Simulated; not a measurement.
## The 1T-CdI2 monolayer between two gates

Wanted: Fermi level and gate voltage of the 1T-CdI2 monolayer as it is charged.

Program: an electronic-structure code. Level of theory: plane-wave DFT, PBE-D3(BJ), built-in PAW. Results are calculated unless marked as measured.

### 1. The starting structure

The cell holds 3 atoms: 2 I and 1 Cd. Its edges and angles: a = 4.330 Å, b = 4.330 Å, c = 35.823 Å, α = 90.0°, β = 90.0°, γ = 120.0°. Vacuum lies along c.

### 2. Relaxation

The starting cell is a guess, so the in-plane lattice and the atoms are relaxed first, with the slab cut off from its images along the normal.

Contents of input.yaml:

```yaml
crystal:
  lattice:
    - [4.33, 0.0, 0.0]
    - [-2.165, 3.7498899984, 0.0]
    - [0.0, 0.0, 35.8229326579]
  atoms:
    - { symbol: I, position: [0.6666666667, 0.3333333333, 0.4661818216] }
    - { symbol: Cd, position: [0.0, 0.0, 0.5] }
    - { symbol: I, position: [0.3333333333, 0.6666666667, 0.5338181784] }
  periodic: [true, true, false]
kpoints:
  mp_grid: { grid: [12, 12, 1] }
hamiltonian:
  xc: pbe
  dispersion: d3bj
scf:
  occupations: { method: fermi_dirac, width: 0.05 }
  convergence: { dr2_threshold: 1.0e-09 }
relax:
  f_tol: 0.004
  max_steps: 90
  cell: {}
output:
  write_potential: true
  write_density: true
  volumetric_format: npy
```

Started as:

```console
$ dft run input.yaml --threads 4 --pin off --max-ram 12288MiB --backend cpu --events-out ev --progress --plain --runs-dir out
```

Numbers of over 12 decimals in the logs are rounded to 6 here.

What it wrote:

```text
Warning: relax.cell: scf.convergence.dr2_threshold = 1e-9 eV is looser than the 1.94389585141e-10 eV advised for a relaxation that steers and ends on the stress (1e-10 eV for each atom of the cell: 3, times the square of relax.cell.stress_2d_tol = 0.05 N/m over 12.4 Å (the atoms' height at the walk's start and 5 Å past either face), 4.025e-2 GPa, over a crystal's default 0.05). What an SCF threshold leaves in a stress goes as its square root, and in the free energy as the threshold itself, and one threshold admits the most on a small cell: [figures from the program's tests cut] Set scf.convergence.dr2_threshold to 1.94389585141e-10 eV or tighter. [rest of the remark cut]
Engine: dft, aarch64-unknown-linux-gnu
Pseudopotentials: kind: paw
Pseudopotential: I, paw, valence charge 17, recommended cutoff 420 eV (normal), I.paw
Pseudopotential: Cd, paw, valence charge 20, recommended cutoff 420 eV (normal), Cd.paw
Functional definition: PBE
  parameter kappa = 0.804
  parameter beta = 0.066725
  exchange = pbe_x(kappa = kappa, mu = beta*pi^2/3)
  correlation = pbe_c(beta = beta)
Crystal: 3 atoms, lattice volume = 581.658 Å³
Basis set: ecut = 420 eV, 11417 PW (Γ), exchange–correlation on 60×60×480 points (8 copies of the dense FFT grid, shifted against one another)
Bands: 33, of which v1, the nominal top of the filled ones, is band 27 counted from 1 (26 counted from 0)
Symmetry: 12 space group operations
Space group: P-3m1 (ITA 164), of the structure as read, at distance tolerance 8.3e-5 Å
k-points: 19 of 144
Non-local potential: I, projectors of the file, l = 0: 2, l = 1: 2, l = 2: 2, l = 3: 2
Non-local potential: Cd, projectors of the file, l = 0: 3, l = 1: 2, l = 2: 2, l = 3: 1
PAW form: soft (Blöchl's): semilocal exchange-correlation on the pseudo side does not see the compensation charge
PAW one-centre angular grid: I, 590 points (default); XC on 64 Gauss nodes
PAW one-centre angular grid: Cd, 590 points (default); XC on 64 Gauss nodes
Initial density: superposition of atomic densities (neutral atoms: chi_scale 0, normalization atom), corrected by the library's trained network
Initial wavefunctions: pseudopotential atomic-orbital guess
Functional: x = pbe(κ = 0.804, μ = 0.219515), c = pbe(β = 0.066725)
SCF iter   1: F=—  HF=-23281.320350 eV  |F-HF|=—  |Δ(HF+E_count)|=         —  Δρ=6.25e-4  dr2=2.16e-3  ethr=1.77e-3  ⟨swp⟩=19.4  Hψ=5158  notcnv=0  defer=4
preconditioner: auto → Resta (q_TF=auto, 1.836 Å⁻¹)  ε∞=1.4  [insulator: Δε(μ)=2.718 eV  Ē_g=11.849 eV  σ=0.050 eV  W_gap=1.00  n_scr=74 (ndim 8)  ℏωp=7.9 eV  f_vac=0.822  D(μ)=0.00/eV (n_scr^D=0)  ε∞_Penn≈1.4  vacuum switching on, ρ_ref=1.0e-2 e/Å³]
SCF iter   2: F=—  HF=-23281.324047 eV  |F-HF|=—  |Δ(HF+E_count)|=   3.70e-3  Δρ=3.46e-4  dr2=4.88e-4  ethr=4.01e-6  ⟨swp⟩=4.0  Hψ=1872  notcnv=0  defer=32
SCF iter   3: F=—  HF=-23281.324593 eV  |F-HF|=—  |Δ(HF+E_count)|=   5.46e-4  Δρ=1.34e-4  dr2=7.40e-5  ethr=9.04e-7  ⟨swp⟩=3.1  Hψ=1386  notcnv=0  defer=32
SCF iter   4: F=—  HF=-23281.324792 eV  |F-HF|=—  |Δ(HF+E_count)|=   2.00e-4  Δρ=3.21e-5  dr2=6.40e-6  ethr=1.37e-7  ⟨swp⟩=3.1  Hψ=1177  notcnv=0  defer=32
SCF iter   5: F=—  HF=-23281.324785 eV  |F-HF|=—  |Δ(HF+E_count)|=   7.14e-6  Δρ=1.18e-5  dr2=4.77e-7  ethr=1.19e-8  ⟨swp⟩=3.9  Hψ=1467  notcnv=0  defer=32
SCF iter   6: F=—  HF=-23281.324891 eV  |F-HF|=—  |Δ(HF+E_count)|=   1.06e-4  Δρ=2.15e-6  dr2=3.06e-8  ethr=8.83e-10  ⟨swp⟩=3.0  Hψ=1312  notcnv=0  defer=32
SCF iter   7: F=—  HF=-23281.324891 eV  |F-HF|=—  |Δ(HF+E_count)|=   3.70e-8  Δρ=8.71e-7  dr2=6.58e-9  ethr=5.67e-11  ⟨swp⟩=4.2  Hψ=1571  notcnv=0  defer=32
SCF iter   8: F=-23281.324891 eV  HF=-23281.324891 eV  |F-HF|=3.04e-9  |Δ(HF+E_count)|=   6.45e-9  Δρ=1.60e-7  dr2=8.20e-11  ethr=1.85e-12  ⟨swp⟩=9.7  Hψ=4717  notcnv=0
SCF 1 converged in 8 iterations: F = -23281.324891 eV  dr2 = 8.20e-11
  greatest PAW one-centre occupation: 1.000 electrons in one spin orbital (limit 2), on the Cd atom at site 1 (counted from 0), in its partial waves of l = 0
relax step   1: F+E_penalty+E_count = -23281.32489123 eV  Δ(F+E_penalty+E_count) = +0.000e0 eV  max|allowed force component| = 3.215e0 eV/Å  Δτ_max = 0.0000 Å  P = +7.840 N/m  Ω = 581.658 Å³  fix = [c, alpha, beta]  reactions: c +0.000 N/m  (8 SCF iters, accepted)
Crystal: 3 atoms, lattice volume = 589.036 Å³
Basis set: ecut = 420 eV, 11633 PW (Γ), exchange–correlation on 60×60×480 points (8 copies of the dense FFT grid, shifted against one another)
Initial density: handed on by an earlier stage of this run
Initial wavefunctions: those handed on with the density
iter 1 solved again at ethr=2.65e-5 eV; its pass at ethr=3.10e-3 eV (dr2=1.43e-2 eV) is discarded
SCF iter   1: F=—  HF=-23282.334524 eV  |F-HF|=—  |Δ(HF+E_count)|=         —  Δρ=2.00e-3  dr2=1.37e-2  ethr=2.65e-5  ⟨swp⟩=3.6  Hψ=4855  notcnv=0
preconditioner: auto → Resta (q_TF=auto, 1.832 Å⁻¹)  ε∞=1.5  [insulator: Δε(μ)=2.839 eV  Ē_g=11.562 eV  σ=0.050 eV  W_gap=1.00  n_scr=74 (ndim 8)  ℏωp=7.8 eV  f_vac=0.812  D(μ)=0.00/eV (n_scr^D=0)  ε∞_Penn≈1.5  vacuum switching on, ρ_ref=9.7e-3 e/Å³]
SCF iter   2: F=—  HF=-23282.333396 eV  |F-HF|=—  |Δ(HF+E_count)|=   1.13e-3  Δρ=9.57e-4  dr2=2.78e-3  ethr=2.53e-5  ⟨swp⟩=2.2  Hψ=886  notcnv=0
SCF iter   3: F=—  HF=-23282.333886 eV  |F-HF|=—  |Δ(HF+E_count)|=   4.90e-4  Δρ=2.46e-4  dr2=4.23e-4  ethr=5.14e-6  ⟨swp⟩=2.5  Hψ=1117  notcnv=0
SCF iter   4: F=—  HF=-23282.333831 eV  |F-HF|=—  |Δ(HF+E_count)|=   5.49e-5  Δρ=5.15e-5  dr2=1.39e-5  ethr=7.83e-7  ⟨swp⟩=3.9  Hψ=1449  notcnv=0
SCF iter   5: F=—  HF=-23282.333836 eV  |F-HF|=—  |Δ(HF+E_count)|=   4.90e-6  Δρ=2.21e-5  dr2=2.63e-6  ethr=2.58e-8  ⟨swp⟩=3.6  Hψ=1314  notcnv=0
SCF iter   6: F=—  HF=-23282.333945 eV  |F-HF|=—  |Δ(HF+E_count)|=   1.10e-4  Δρ=6.37e-6  dr2=1.78e-7  ethr=4.87e-9  ⟨swp⟩=3.3  Hψ=1346  notcnv=0
SCF iter   7: F=—  HF=-23282.333945 eV  |F-HF|=—  |Δ(HF+E_count)|=   4.84e-8  Δρ=1.09e-6  dr2=4.39e-9  ethr=3.29e-10  ⟨swp⟩=3.1  Hψ=1130  notcnv=0
SCF iter   8: F=-23282.333945 eV  HF=-23282.333945 eV  |F-HF|=1.28e-9  |Δ(HF+E_count)|=   1.11e-8  Δρ=2.49e-7  dr2=3.49e-10  ethr=1.85e-12  ⟨swp⟩=11.7  Hψ=4324  notcnv=0
SCF 2 converged in 8 iterations: F = -23282.333945 eV  dr2 = 3.49e-10
relax step   2: F+E_penalty+E_count = -23282.33394548 eV  Δ(F+E_penalty+E_count) = -1.009e0 eV  max|allowed force component| = 1.588e0 eV/Å  Δτ_max = 0.1988 Å  P = +2.675 N/m  Ω = 589.036 Å³  energy of the carried Pulay correction = -2.628e-4 eV  fix = [c, alpha, beta]  reactions: c +0.000 N/m  (8 SCF iters, accepted)
Crystal: 3 atoms, lattice volume = 582.351 Å³
[...]
SCF iter   3: F=—  HF=-23282.716797 eV  |F-HF|=—  |Δ(HF+E_count)|=   3.68e-4  Δρ=2.67e-4  dr2=6.04e-4  ethr=6.81e-6  ⟨swp⟩=2.5  Hψ=1133  notcnv=0  defer=2
SCF iter   4: F=—  HF=-23282.716695 eV  |F-HF|=—  |Δ(HF+E_count)|=   1.03e-4  Δρ=9.76e-5  dr2=5.46e-5  ethr=1.12e-6  ⟨swp⟩=2.8  Hψ=1037  notcnv=0  defer=2
SCF iter   5: F=—  HF=-23282.716693 eV  |F-HF|=—  |Δ(HF+E_count)|=   2.25e-6  Δρ=3.45e-5  dr2=6.42e-6  ethr=1.01e-7  ⟨swp⟩=3.0  Hψ=1078  notcnv=0  defer=2
SCF iter   6: F=—  HF=-23282.716691 eV  |F-HF|=—  |Δ(HF+E_count)|=   1.65e-6  Δρ=6.62e-6  dr2=5.70e-7  ethr=1.19e-8  ⟨swp⟩=2.9  Hψ=1182  notcnv=0  defer=2
SCF iter   7: F=—  HF=-23282.716799 eV  |F-HF|=—  |Δ(HF+E_count)|=   1.08e-4  Δρ=2.48e-6  dr2=2.47e-8  ethr=1.06e-9  ⟨swp⟩=3.0  Hψ=1060  notcnv=0  defer=2
SCF iter   8: F=—  HF=-23282.716799 eV  |F-HF|=—  |Δ(HF+E_count)|=   2.33e-8  Δρ=5.40e-7  dr2=1.74e-9  ethr=4.58e-11  ⟨swp⟩=3.3  Hψ=1284  notcnv=0  defer=2
SCF iter   9: F=-23282.716799 eV  HF=-23282.716799 eV  |F-HF|=1.09e-11  |Δ(HF+E_count)|=   2.74e-9  Δρ=1.44e-7  dr2=8.76e-11  ethr=1.85e-12  ⟨swp⟩=10.5  Hψ=3842  notcnv=0
SCF 3 converged in 9 iterations: F = -23282.716799 eV  dr2 = 8.76e-11
relax step   3: F+E_penalty+E_count = -23282.71679942 eV  Δ(F+E_penalty+E_count) = -3.829e-1 eV  max|allowed force component| = 4.543e-1 eV/Å  Δτ_max = 0.1987 Å  P = +0.197 N/m  Ω = 582.351 Å³  energy of the carried Pulay correction = -2.486e-5 eV  fix = [c, alpha, beta]  reactions: c +0.000 N/m  (9 SCF iters, accepted)
[...]
relax step   4: F+E_penalty+E_count = -23282.76798921 eV  Δ(F+E_penalty+E_count) = -5.119e-2 eV  max|allowed force component| = 3.638e-2 eV/Å  Δτ_max = 0.1022 Å  P = -0.283 N/m  Ω = 570.120 Å³  energy of the carried Pulay correction = +4.181e-4 eV  fix = [c, alpha, beta]  reactions: c -0.000 N/m  (8 SCF iters, accepted)
[...]
relax step   5: F+E_penalty+E_count = -23282.77108623 eV  Δ(F+E_penalty+E_count) = -3.097e-3 eV  max|allowed force component| = 2.376e-2 eV/Å  Δτ_max = 0.0221 Å  P = -0.219 N/m  Ω = 564.197 Å³  energy of the carried Pulay correction = +6.361e-4 eV  fix = [c, alpha, beta]  reactions: c -0.000 N/m  (7 SCF iters, accepted)
[...]
relax step   6: F+E_penalty+E_count = -23282.77211504 eV  Δ(F+E_penalty+E_count) = -1.029e-3 eV  max|allowed force component| = 2.440e-2 eV/Å  Δτ_max = 0.0017 Å  P = +0.027 N/m  Ω = 559.207 Å³  energy of the carried Pulay correction = +8.217e-4 eV  fix = [c, alpha, beta]  reactions: c +0.000 N/m  (6 SCF iters, accepted)
[...]
relax step   7: F+E_penalty+E_count = -23282.77226154 eV  Δ(F+E_penalty+E_count) = -1.465e-4 eV  max|allowed force component| = 5.217e-4 eV/Å  Δτ_max = 0.0056 Å  P = -0.003 N/m  Ω = 558.756 Å³  energy of the carried Pulay correction = +8.386e-4 eV  fix = [c, alpha, beta]  reactions: c -0.000 N/m  (6 SCF iters, accepted)
Initial wavefunctions: pseudopotential atomic-orbital guess (no wavefunctions were taken with the density)
iter 1 solved again at ethr=8.99e-7 eV; its pass at ethr=3.10e-3 eV (dr2=4.86e-4 eV) is discarded
SCF iter   1: F=—  HF=-23282.771617 eV  |F-HF|=—  |Δ(HF+E_count)|=         —  Δρ=2.82e-5  dr2=7.55e-7  ethr=8.99e-7  ⟨swp⟩=4.9  Hψ=6883  notcnv=0
eigensolver tolerance schedule: the retry pair's looser diagonalisation over-reported the residual by 642.05 of it (diagonalisation noise at 0.23 of the residual, at the tolerance the schedule requests for it); recorded, not acted on — ethr = c·dr2/N_el stays at c = 1.0e-1
preconditioner: auto → Resta (q_TF=auto, 1.848 Å⁻¹)  ε∞=1.5  [insulator: Δε(μ)=2.446 eV  Ē_g=11.240 eV  σ=0.050 eV  W_gap=1.00  n_scr=74 (ndim 8)  ℏωp=8.0 eV  f_vac=0.795  D(μ)=0.00/eV (n_scr^D=0)  ε∞_Penn≈1.5  vacuum switching on, ρ_ref=9.2e-3 e/Å³]
SCF iter   2: F=—  HF=-23282.771485 eV  |F-HF|=—  |Δ(HF+E_count)|=   1.32e-4  Δρ=1.27e-5  dr2=2.03e-7  ethr=1.40e-9  ⟨swp⟩=4.1  Hψ=1531  notcnv=0
SCF iter   3: F=—  HF=-23282.771485 eV  |F-HF|=—  |Δ(HF+E_count)|=   1.65e-7  Δρ=4.23e-6  dr2=3.13e-8  ethr=3.75e-10  ⟨swp⟩=3.2  Hψ=1153  notcnv=0
SCF iter   4: F=—  HF=-23282.771485 eV  |F-HF|=—  |Δ(HF+E_count)|=   6.81e-9  Δρ=6.21e-7  dr2=2.20e-9  ethr=5.80e-11  ⟨swp⟩=2.7  Hψ=1256  notcnv=0
SCF iter   5: F=-23282.771485 eV  HF=-23282.771485 eV  |F-HF|=4.22e-10  |Δ(HF+E_count)|=  8.15e-10  Δρ=2.75e-7  dr2=2.29e-10  ethr=1.85e-12  ⟨swp⟩=21.8  Hψ=4965  notcnv=0
SCF 8 converged in 5 iterations: F = -23282.771485 eV  dr2 = 2.29e-10
relax step   8: F+E_penalty+E_count = -23282.77148537 eV  Δ(F+E_penalty+E_count) = +7.762e-4 eV  max|allowed force component| = 5.727e-4 eV/Å  Δτ_max = 0.0000 Å  P = -0.005 N/m  Ω = 558.756 Å³  fix = [c, alpha, beta]  reactions: c -0.000 N/m  stress off target by 4.83e-3 N/m on what of the cell is left free  SCF on the basis re-selected at this cell (its energy is not comparable with the rows above)  (5 SCF iters)
basis re-selected at this cell: Δ(F+E_penalty+E_count) = +7.762e-4 eV, ΔP = -0.002 N/m vs the last step (what re-selecting the basis moved, of the pressure what is left beyond the Pulay correction that the steps carried, after the strain that the cell walked since its last selection, with what the two solves' SCF thresholds leave and, on support functions, any second-order correction that the steps lacked; it is no m [...]
SCF converged after 5 iterations
Free energy (F): -23282.771485 eV
Harris-Foulkes:  -23282.771485 eV  (|F-HF|=4.22e-10)
Internal energy: -23282.771485 eV  (E = F + TS)
E sigma→0 (E₀):  -23282.771485 eV
Fermi energy:    -5.024812 eV
--- Per-component energies (eV) ---
  E_band       = -1929.515116
  E_kinetic    = 881.620299
  E_local      = -130419.538913  (includes V_loc(G=0)·N_el)
  E_nonlocal   = -147.260754
  E_hartree    = 64803.795602
  E_xc         = -431.810320
  E_vxc        = -477.361638  (∫ρ·V_xc dr)
  E_paw        = -13716.610581  (= ΣΔE_a)
  E_vpaw       = -1374.563149  (= ΣTr[D̂ρ^β])
  E_aug_tail   = 0.000021  (compensation charges beyond the density's cutoff)
  E_ewald      = 55747.779594
  E_disp       = -0.746433  (pairwise vdW)
  E_smearing   = -0.000000  (= −TS)
  E_closure    = -0.000000  (closes the sum)
  Σ components = -23282.771485   (vs F -23282.771485, Δ=0.00e0)
--- Forces (eV/Å), atoms counted from 1 ---
  atom   1  I      0.00000000     0.00000000    -0.00057267
  atom   2  Cd    -0.00000000    -0.00000000     0.00000000
  atom   3  I      0.00000000     0.00000000     0.00057267
  max |Σ_I F_I| component: 2.31e-18 eV/Å
--- 2D stress c σ (N/m, compression-positive) ---
       -0.004825       0.000000       0.000000
        0.000000      -0.004825       0.000000
        0.000000       0.000000      -0.000000
  P = ½ c Tr σ = -0.0048 N/m
--- Band table (eV; the first three rows and the last of 19) ---
  k-point 0: bands = [... 23 lower, -6.5587, -6.5587, -6.2815, -6.2815, -3.3981, -1.7288 (-1.7288°), -0.4086 (-0.4096°), -0.3224, ... 2 higher]
  k-point 1: bands = [... 23 lower, -6.8586, -6.6581, -6.4916, -6.2784, -3.1944, -1.4389 (-1.4389°), -0.4925 (-0.4927°), -0.3551 (-0.3559°), ... 2 higher]
  k-point 2: bands = [... 23 lower, -7.0730, -6.9603, -6.8825, -6.3053, -2.9181, -1.1225 (-1.1225°), -0.4582 (-0.4582°), -0.2112 (-0.2116°), ... 2 higher]
  k-point 18: bands = [... 23 lower, -8.5790, -8.3065, -6.9095, -6.9095, -3.2113, -0.2040, -0.2040, 1.2954, ... 2 higher]
  ° read free of the cell's end (the report's vacuum.weakly_bound_levels)
--- Relaxed structure (7 steps of the walk, 7 accepted, 1 SCFs on fresh bases) ---
  F+E_penalty+E_count = -23282.77148537 eV   max|allowed force component| = 5.727e-4 eV/Å   (the final SCF, on the basis selected at the relaxed cell)
  cell:  # Å, volume = 558.7561 Å³
    - [4.243901, 0, 0]
    - [-2.121951, 3.675326, 0]
    - [0, 0, 35.8229326579]
  atoms:
    - { symbol: I, position: [0.666667, 0.333333, 0.451511] }
    - { symbol: Cd, position: [0, 0, 0.500000] }
    - { symbol: I, position: [0.333333, 0.666667, 0.548489] }
```

The job ended after 33 s (4 threads of Arm Neoverse V2, shared host; peak memory 1 GiB; 2.2 min of CPU time).

The steps of the relaxation:

| step | energy less that of the first step (eV) | largest force component (eV/Å) | volume (Å³) |
| --- | --- | --- | --- |
| 1 | 0.0000 | 3.2149 | 581.66 |
| 2 | -1.0091 | 1.5880 | 589.04 |
| 3 | -1.3919 | 0.4543 | 582.35 |
| 4 | -1.4431 | 0.0364 | 570.12 |
| 5 | -1.4462 | 0.0238 | 564.20 |
| 6 | -1.4472 | 0.0244 | 559.21 |
| 7 | -1.4474 | 0.0005 | 558.76 |
| 8* | -1.4466 | 0.0006 | 558.76 |

Relaxation steps marked * repeat the geometry before them on a plane-wave basis chosen anew for their cell, so energy and pressure can jump there.

The run keeps the 12 symmetry operations that it works with, so distortions that break them were not tested.

| cell as run | before | after | change |
| --- | --- | --- | --- |
| a (Å) | 4.330 | 4.244 | -2.0 % |
| b (Å) | 4.330 | 4.244 | -2.0 % |

The atoms that moved most (Å, along periodic axes as changes of fractional coordinates times the final cell, across vacuum about the mean position):

| atom | dx | dy | dz | length |
| --- | --- | --- | --- | --- |
| I3 | 0.000 | 0.000 | 0.526 | 0.526 |
| I1 | 0.000 | 0.000 | -0.526 | 0.526 |

Final coordinates:

```xyz
3
Lattice="4.2439 0.0000 0.0000 -2.1220 3.6753 0.0000 0.0000 0.0000 35.8229" Properties=species:S:1:pos:R:3
I     2.1220    1.2251   16.1744
Cd    0.0000    0.0000   17.9115
I     0.0000    2.4502   19.6485
```

Numbers from this step:

* gap on the k-mesh: 2.446 eV

The lattice constant a goes from 4.330 to 4.244 Å.

(Continued in part 2 of 3.)

[Logs are printed without paths, hosts, clocks, repeated set-up lines and the standing remarks that a program may print on its own settings, such as how far it seeks lower states.]

[Hosts, paths, dates, database ids (printed as entryN), source tags and the programs' standing remarks are cut or masked in the printed files.]

[Maps of the electrostatic potential energy from the program leave out the sawtooth potential of an applied field or a dipole correction, so their vacuum need not be flat; planar profiles and work functions include it.]
